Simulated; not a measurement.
# AlB2/SiC/TaN: current against voltage, part 3 of 5

Wanted: I(V) for AlB2/SiC/TaN. The lower electrode is AlB2 AlB2(0001), the upper one TaN rock salt(111); the barrier is SiC wurtzite(0001) (whole bilayers). In the first transport cell, after relaxation, the nearest pair of electrode and barrier is B–Si at 2.89 Å, along the normal, too long for a bond, at the lower face and Ta–C at 2.68 Å, along the normal, at the upper one. A gap without bonds adds to the barrier. All share a net of side 3.09 Å, which strains the lower electrode by +2.7 %, the upper one by -1.1 % and the barrier by +0.0 %, against typed lattice constants near PBE's. The first steps treat the bulk electrodes alone.

PBE DFT, plane waves, PAW files (the session's first sound run).

So far. Step 3 (Relaxation): The largest force component on a free atom ends at 0.012 eV/Å. The work functions of the outer faces are 4.45 and 5.28 eV.

## 4. Current against voltage

This step: PBE DFT, plane waves, PAW files; current against voltage, self-consistent between two reservoirs.

System of this step: AlB2/SiC/TaN. The cell holds 43 atoms: 16 B, 7 Al, 2 C, 2 Si, 8 Ta and 8 N. Cell: a = 3.090 Å, b = 3.090 Å, c = 63.787 Å, α = 90.0°, β = 90.0°, γ = 120.0°. Regions: left electrode, 23 atoms (16 B and 7 Al); barrier, 4 atoms (2 C and 2 Si); right electrode, 16 atoms (8 Ta and 8 N). Vacuum lies along c.

Under bias the potential drop changes the barrier, so density and potential are solved anew at each voltage between two reservoirs. The leads must hold the reservoirs as well as the screening charge.

Input file input.yaml:

```yaml
crystal:
  lattice:
    - [3.09, 0.0, 0.0]
    - [-1.545, 2.6760184977, 0.0]
    - [0.0, 0.0, 63.786990803]
  atoms:
    - { symbol: B, position: [0.33333333, 0.66666667, 0.109740245] }
    - { symbol: B, position: [0.66666667, 0.33333333, 0.109740245] }
    - { symbol: Al, position: [0.0, 0.0, 0.1355500141] }
    - { symbol: B, position: [0.33333333, 0.66666667, 0.1613597832] }
    - { symbol: B, position: [0.66666667, 0.33333333, 0.1613597832] }
    - { symbol: Al, position: [0.0, 0.0, 0.1871695523] }
    - { symbol: B, position: [0.33333333, 0.66666667, 0.2129793214] }
    - { symbol: B, position: [0.66666667, 0.33333333, 0.2129793214] }
    - { symbol: Al, position: [0.0, 0.0, 0.2387890905] }
    - { symbol: B, position: [0.33333333, 0.66666667, 0.2645988596] }
    - { symbol: B, position: [0.66666667, 0.33333333, 0.2645988596] }
    - { symbol: Al, position: [0.0, 0.0, 0.2904086286] }
    - { symbol: B, position: [0.33333333, 0.66666667, 0.3162183977] }
    - { symbol: B, position: [0.66666667, 0.33333333, 0.3162183977] }
    - { symbol: Al, position: [0.0, 0.0, 0.3420281668] }
    - { symbol: B, position: [0.33333333, 0.66666667, 0.3678379359] }
    - { symbol: B, position: [0.66666667, 0.33333333, 0.3678379359] }
    - { symbol: Al, position: [0.0, 0.0, 0.393647705] }
    - { symbol: B, position: [0.33333333, 0.66666667, 0.4194574741] }
    - { symbol: B, position: [0.66666667, 0.33333333, 0.4194574741] }
    - { symbol: Al, position: [0.0, 0.0, 0.4452672432] }
    - { symbol: B, position: [0.33333333, 0.66666667, 0.4676899631] }
    - { symbol: B, position: [0.66666667, 0.33333333, 0.467823116] }
    - { symbol: C, position: [0.0, 0.0, 0.5070399461] }
    - { symbol: Si, position: [0.33333333, 0.66666667, 0.5129385379] }
    - { symbol: C, position: [0.33333333, 0.66666667, 0.5443630666] }
    - { symbol: Si, position: [0.0, 0.0, 0.5537797316] }
    - { symbol: Ta, position: [0.33333333, 0.66666667, 0.58630641] }
    - { symbol: "N", position: [0.66666667, 0.33333333, 0.6064302399] }
    - { symbol: Ta, position: [0.0, 0.0, 0.6267037767] }
    - { symbol: "N", position: [0.33333333, 0.66666667, 0.6469773135] }
    - { symbol: Ta, position: [0.66666667, 0.33333333, 0.6672508503] }
    - { symbol: "N", position: [0.0, 0.0, 0.6875243871] }
    - { symbol: Ta, position: [0.33333333, 0.66666667, 0.7077979238] }
    - { symbol: "N", position: [0.66666667, 0.33333333, 0.7280714606] }
    - { symbol: Ta, position: [0.0, 0.0, 0.7483449974] }
    - { symbol: "N", position: [0.33333333, 0.66666667, 0.7686185342] }
    - { symbol: Ta, position: [0.66666667, 0.33333333, 0.788892071] }
    - { symbol: "N", position: [0.0, 0.0, 0.8091656078] }
    - { symbol: Ta, position: [0.33333333, 0.66666667, 0.8294391446] }
    - { symbol: "N", position: [0.66666667, 0.33333333, 0.8497126814] }
    - { symbol: Ta, position: [0.0, 0.0, 0.8699862182] }
    - { symbol: "N", position: [0.33333333, 0.66666667, 0.890259755] }
kpoints:
  mp_grid: { grid: [12, 12, 1] }
scf:
  occupations: { method: fermi_dirac, width: 0.1 }
  max_iter: 150
hamiltonian:
  xc: pbe
output:
  current_voltage:
    bias: [1.0, 1.5, -1.0, -1.5]
    kmesh: [24, 24]
    leads: [[9, 12], [34, 36]]
    electrode_ends: [22, 27]
  write_potential: true
  write_density: true
  volumetric_format: npy
  elf: true
```

Launch:

```bash
> dft run input.yaml --threads 4 --pin off --max-ram 16384MiB --backend cpu --events-out ev --progress --plain --runs-dir out
```

Numbers of over 12 decimals in the logs are rounded to 6 here.

The log of the run:

```text
[...]
Crystal: 43 atoms, lattice volume = 527.448 Å³
Basis set: ecut = 420 eV, 10257 PW (Γ)
Bands: 158, of which v1, the nominal top of the filled ones, is band 115 counted from 1 (114 counted from 0)
Symmetry: 6 space group operations
[...]
k-points: 19 of 144 (time reversal used)
[...]
SCF iter   1: F=—  HF=-90570.851948 eV  |F-HF|=—  |Δ(HF+E_count)|=         —  Δρ=1.22e-2  dr2=2.39e2  ethr=1.77e-3  ⟨swp⟩=8.0  Hψ=15686  notcnv=0  defer=131
[...]
SCF iter   9: F=-90570.097926 eV  HF=-90570.097926 eV  |F-HF|=3.60e-8  |Δ(HF+E_count)|=   3.03e-8  Δρ=8.87e-7  dr2=3.92e-8  ethr=4.37e-11  ⟨swp⟩=18.8  Hψ=12653  notcnv=0
SCF 1 converged in 9 iterations: F = -90570.097926 eV  dr2 = 3.92e-8
[...]
bias +0 V, iteration  1: dr2 3.92e-2 eV, mean Fermi level 10.5092 eV
bias +0 V, iteration  2: dr2 1.49e-3 eV, mean Fermi level 10.5102 eV
bias +0 V, iteration  3: dr2 1.09e-4 eV, mean Fermi level 10.5101 eV
bias +0 V, iteration  4: dr2 1.54e-5 eV, mean Fermi level 10.5102 eV
bias +0 V, iteration  5: dr2 1.59e-6 eV, mean Fermi level 10.5103 eV
bias +0 V, iteration  6: dr2 3.01e-7 eV, mean Fermi level 10.5103 eV
bias +0 V, iteration  7: dr2 5.47e-8 eV, mean Fermi level 10.5103 eV
bias +1 V, iteration  1: dr2 3.84e2 eV, mean Fermi level 10.6618 eV
bias +1 V, iteration  2: dr2 1.02e1 eV, mean Fermi level 10.5653 eV
bias +1 V, iteration  3: dr2 1.04e0 eV, mean Fermi level 10.5406 eV
bias +1 V, iteration  4: dr2 4.17e-2 eV, mean Fermi level 10.5300 eV
bias +1 V, iteration  5: dr2 5.44e-3 eV, mean Fermi level 10.5277 eV
bias +1 V, iteration  6: dr2 4.35e-4 eV, mean Fermi level 10.5297 eV
bias +1 V, iteration  7: dr2 3.14e-5 eV, mean Fermi level 10.5294 eV
bias +1 V, iteration  8: dr2 4.83e-6 eV, mean Fermi level 10.5294 eV
bias +1 V, iteration  9: dr2 1.26e-6 eV, mean Fermi level 10.5294 eV
bias +1 V, iteration 10: dr2 3.97e-7 eV, mean Fermi level 10.5294 eV
bias +1 V, iteration 11: dr2 4.54e-8 eV, mean Fermi level 10.5294 eV
bias +1.5 V, iteration  1: dr2 8.47e-2 eV, mean Fermi level 10.5427 eV
bias +1.5 V, iteration  2: dr2 1.58e-2 eV, mean Fermi level 10.5410 eV
bias +1.5 V, iteration  3: dr2 9.11e-4 eV, mean Fermi level 10.5402 eV
bias +1.5 V, iteration  4: dr2 8.85e-5 eV, mean Fermi level 10.5401 eV
bias +1.5 V, iteration  5: dr2 1.07e-5 eV, mean Fermi level 10.5402 eV
bias +1.5 V, iteration  6: dr2 3.39e-7 eV, mean Fermi level 10.5403 eV
bias +1.5 V, iteration  7: dr2 1.17e-7 eV, mean Fermi level 10.5403 eV
bias +1.5 V, iteration  8: dr2 2.16e-8 eV, mean Fermi level 10.5403 eV
bias -1 V, iteration  1: dr2 2.62e0 eV, mean Fermi level 10.5148 eV
bias -1 V, iteration  2: dr2 4.23e-1 eV, mean Fermi level 10.5135 eV
bias -1 V, iteration  3: dr2 1.03e-1 eV, mean Fermi level 10.5139 eV
bias -1 V, iteration  4: dr2 2.56e-3 eV, mean Fermi level 10.5135 eV
bias -1 V, iteration  5: dr2 7.44e-4 eV, mean Fermi level 10.5129 eV
bias -1 V, iteration  6: dr2 1.97e-4 eV, mean Fermi level 10.5129 eV
bias -1 V, iteration  7: dr2 5.97e-5 eV, mean Fermi level 10.5127 eV
bias -1 V, iteration  8: dr2 3.96e-6 eV, mean Fermi level 10.5128 eV
bias -1 V, iteration  9: dr2 2.26e-7 eV, mean Fermi level 10.5128 eV
bias -1 V, iteration 10: dr2 3.79e-8 eV, mean Fermi level 10.5128 eV
bias -1.5 V, iteration  1: dr2 1.95e0 eV, mean Fermi level 10.5288 eV
bias -1.5 V, iteration  2: dr2 3.57e-1 eV, mean Fermi level 10.5340 eV
bias -1.5 V, iteration  3: dr2 1.07e-1 eV, mean Fermi level 10.5395 eV
bias -1.5 V, iteration  4: dr2 6.57e-3 eV, mean Fermi level 10.5387 eV
bias -1.5 V, iteration  5: dr2 1.16e-3 eV, mean Fermi level 10.5395 eV
bias -1.5 V, iteration  6: dr2 1.33e-4 eV, mean Fermi level 10.5392 eV
bias -1.5 V, iteration  7: dr2 3.31e-5 eV, mean Fermi level 10.5391 eV
bias -1.5 V, iteration  8: dr2 1.84e-6 eV, mean Fermi level 10.5390 eV
bias -1.5 V, iteration  9: dr2 4.87e-8 eV, mean Fermi level 10.5390 eV
transmission: 237 of 2318 steps passed
transmission: 465 of 2318 steps passed
[...]
transmission: 2318 of 2318 steps passed
WARN: The output density's exchange-correlation potential varies sharply where the density is thin. Do not read a vacuum level from v_tot or v_xc, or from such a field of the output density. On a cell that repeats whose density bears no net charge and no dipole along the vacuum's axis use v_es (v_loc + v_h of the components); under efield.dipole_correction with no amplitude use v_es + v_field, which holds any externa [...]
SCF converged after 9 iterations
Free energy (F): -90570.097926 eV
[...]
Internal energy: -90569.718437 eV  (E = F + TS)
E sigma→0 (E₀):  -90569.908181 eV
Entropy (-TS):   -0.379489 eV (-8.825 meV/atom)
Fermi energy:    10.510131 eV
[...]
--- Band table (eV; the first three rows and the last of 19) ---
  k-point 0: bands = [... 111 lower, 10.2030, 10.2822, 10.5931, 10.5931, 10.7367, 10.7428, 10.7428, 10.9248, ... 39 higher]
  k-point 1: bands = [... 111 lower, 10.1468, 10.2826, 10.3859, 10.5006, 10.6845, 10.6993, 10.8826, 10.9079, ... 39 higher]
  k-point 2: bands = [... 111 lower, 10.1481, 10.2963, 10.3442, 10.3566, 10.6494, 10.8374, 11.0048, 11.1204, ... 39 higher]
  k-point 18: bands = [... 111 lower, 9.9820, 9.9834, 10.2398, 10.2529, 10.2589, 10.2753, 10.4937, 10.5033, ... 39 higher]
--- Current–voltage curve ---
  leads      : [9, 12] from 7.00 to 28.40 and [34, 36] from 37.40 to 56.79 Å, reservoirs outside 20.62 and 44.45
  electrodes : end at 29.84 and 37.40 Å
  density    : 199 bands, filled at a thermal energy of 1.000e-1 eV; current at 300 K
  bias (V)   current (A)   every other point   every other energy   edges, levels   drop (V)   electrons moved   misfit (meV)   iterations
        +0      0.0000e0            0.0000e0             0.0000e0        0.0000e0     +0.000            0.00e0           67.7   7
        +1     9.6433e-6           8.1421e-6            9.6459e-6      8.9865e-10     +0.871           1.10e-2           41.9   11
      +1.5     1.1713e-5           1.1912e-5            1.1696e-5       1.8543e-9     +1.336           1.71e-2           46.1   8
        -1    -1.2771e-5          -1.2621e-5           -1.2779e-5      1.7637e-10     -0.859          -6.68e-3           88.1   10
      -1.5    -1.3810e-5          -1.3533e-5           -1.3809e-5       6.5794e-9     -1.347          -7.67e-3           77.2   9
  At 0 V the conductance is 1.9127e-5 S, 2.3132e14 S/m².
```

Wall time 31 min (4 threads of Arm Neoverse V1, shared host); peak memory 3.9 GiB.

In the SCF lines HF is the Harris–Foulkes energy and dr2 the Hartree energy of the density residual, in eV; the loop may stop once dr2 is under the threshold and the program's other checks hold. Hψ counts applications of the Hamiltonian.

This run has no spin polarisation although its electron count is odd.

This step gave:

| Quantity | Value |
| --- | --- |
| free energy | -90570.0979 eV |
| Fermi energy | 10.51 eV |
| conductance at zero bias | 2.31e14 S/m² |

Checks by voltage:

```csv
bias (V),current density (ampere/m²),current on every other mesh point (ampere),drop across the junction (V),electrons moved,electrons in bound states,"misfit, lower lead (eV)","misfit, upper lead (eV)",iterations
-1.5,-1.67e14,-1.35e-5,-1.347,-0.007673,3.65e-4,0.07719,0.03043,9
-1,-1.54e14,-1.26e-5,-0.8589,-0.006684,1.97e-4,0.08812,0.0301,10
0,0,0,0,0,0,0.06766,0.03603,7
1,1.17e14,8.14e-6,0.8708,0.01101,1.90e-4,0.0346,0.0419,11
1.5,1.42e14,1.19e-5,1.336,0.01708,3.09e-4,0.02249,0.04612,8
```

Cell area 8.269 Å^2. Current through one cell against bias:

```csv
bias (V),current through one cell (μA)
-1.50,-13.8
-1.00,-12.8
0.00,0
1.00,9.64
1.50,11.7
```

Bias 0 V. The transmission and channels, zone mean by energy, zero at the mean Fermi level:

```csv
energy (eV),transmission,"channels, left","channels, right"
-0.259,0.0783,0.924,1.80
-0.233,0.0961,0.924,1.80
-0.207,0.116,0.955,1.78
-0.181,0.133,0.976,1.79
-0.155,0.150,0.976,1.74
-0.129,0.168,0.986,1.71
-0.103,0.189,0.986,1.70
-0.078,0.210,0.965,1.78
-0.052,0.232,0.965,1.73
-0.026,0.247,0.997,1.72
0.000,0.255,0.997,1.76
0.026,0.261,0.997,1.80
0.052,0.251,1.01,1.78
0.078,0.243,1.01,1.77
0.103,0.250,1.01,1.81
0.129,0.234,1.01,1.81
0.155,0.224,1.05,1.85
0.181,0.217,1.08,1.88
0.207,0.212,1.10,1.85
0.233,0.203,1.10,1.87
0.259,0.194,1.11,1.89
```

Bias 1.5 V. Transmission and channels, zone mean against energy, zero at the mean Fermi level:

```csv
energy (eV),transmission,"channels, left","channels, right"
-1.034,0.141,1.00,1.80
-0.957,0.158,1.01,1.80
-0.931,0.160,1.01,1.80
-0.879,0.152,0.983,1.78
-0.827,0.123,0.951,1.73
-0.750,0.0897,0.962,1.73
-0.672,0.0648,0.931,1.80
-0.595,0.0641,0.920,1.81
-0.543,0.0603,0.884,1.87
-0.465,0.0606,0.894,1.89
-0.388,0.0512,0.901,1.82
-0.310,0.0531,0.818,1.85
-0.259,0.0684,0.870,1.89
-0.181,0.102,0.870,1.96
-0.103,0.130,0.859,1.98
-0.026,0.192,0.859,2.06
0.000,0.224,0.859,2.09
0.026,0.226,0.839,2.12
0.103,0.160,0.839,2.05
0.181,0.146,0.839,2.05
0.259,0.108,0.880,2.19
0.310,0.111,0.913,2.19
0.388,0.0987,0.924,2.27
0.465,0.0909,0.976,2.38
0.543,0.0899,0.986,2.46
0.595,0.0871,0.965,2.52
0.672,0.0786,0.997,2.52
0.750,0.0846,1.01,2.51
0.827,0.0816,1.06,2.60
0.879,0.0830,1.10,2.78
0.957,0.0813,1.14,2.66
1.034,0.0990,1.14,2.69
```

Bias -1.5 V. Table of transmission and channels, zone mean by energy, zero at the mean Fermi level:

```csv
energy (eV),transmission,"channels, left","channels, right"
-1.034,0.0375,0.880,1.19
-0.982,0.0345,0.913,1.18
-0.931,0.0319,0.913,1.17
-0.879,0.0326,0.924,1.22
-0.801,0.0393,0.976,1.26
-0.750,0.0456,0.986,1.27
-0.698,0.0540,0.965,1.32
-0.646,0.0670,0.997,1.32
-0.595,0.0821,0.997,1.36
-0.543,0.108,1.01,1.38
-0.465,0.177,1.06,1.44
-0.414,0.220,1.10,1.47
-0.362,0.232,1.11,1.5
-0.310,0.243,1.14,1.52
-0.259,0.242,1.14,1.55
-0.207,0.245,1.17,1.53
-0.129,0.178,1.21,1.57
-0.078,0.156,1.23,1.59
-0.026,0.130,1.24,1.61
0.000,0.123,1.24,1.58
0.026,0.112,1.24,1.58
0.078,0.0962,1.30,1.64
0.129,0.0871,1.35,1.67
0.207,0.0953,1.33,1.74
0.259,0.0805,1.34,1.76
0.310,0.0736,1.33,1.78
0.362,0.0707,1.32,1.80
0.414,0.0702,1.40,1.79
0.465,0.0727,1.43,1.80
0.543,0.0646,1.34,1.78
0.595,0.0621,1.41,1.71
0.646,0.0648,1.40,1.73
0.698,0.0647,1.41,1.74
0.750,0.0645,1.44,1.82
0.801,0.0747,1.43,1.81
0.879,0.0663,1.47,1.86
0.931,0.0655,1.51,1.89
0.982,0.0657,1.49,1.87
1.034,0.0843,1.52,1.78
```

Hartree potential energy less that at 0 V, planar mean against z:

```csv
z (Å),1 V (eV),1.5 V (eV),-1 V (eV),-1.5 V (eV)
2.5,0.240,0.361,-0.220,-0.305
5.0,0.442,0.665,-0.416,-0.602
7.5,0.515,0.775,-0.494,-0.719
10.0,0.498,0.749,-0.489,-0.712
12.5,0.481,0.729,-0.479,-0.705
15.0,0.474,0.721,-0.456,-0.679
17.5,0.446,0.687,-0.411,-0.626
20.0,0.442,0.686,-0.391,-0.600
22.5,0.423,0.661,-0.406,-0.627
25.0,0.389,0.608,-0.377,-0.601
27.5,0.352,0.538,-0.349,-0.588
30.0,0.221,0.297,-0.328,-0.581
32.5,-0.172,-0.296,-0.0230,-0.211
35.0,-0.332,-0.522,0.238,0.323
37.5,-0.424,-0.645,0.410,0.639
40.0,-0.445,-0.673,0.470,0.750
42.5,-0.445,-0.671,0.460,0.737
45.0,-0.433,-0.652,0.467,0.740
47.5,-0.447,-0.677,0.478,0.753
50.0,-0.470,-0.706,0.489,0.765
52.5,-0.476,-0.714,0.496,0.772
55.0,-0.478,-0.718,0.498,0.774
57.5,-0.458,-0.687,0.477,0.743
60.0,-0.274,-0.413,0.292,0.464
62.5,-0.0697,-0.106,0.0879,0.158
```

All 5 points reached self-consistency. On every other mesh point the currents change by up to 16 %. The leads' potential repeats within 88 meV, on the large side, so longer leads could move the currents.

(Part 3 of 5 ends here.)

[Logs are printed without paths, hosts, clocks, repeated set-up lines and the standing remarks that a program may print on its own settings, such as how far it seeks lower states.]

[Hosts, paths, dates, database ids (printed as entryN), source tags and the programs' standing remarks are cut or masked in the printed files.]
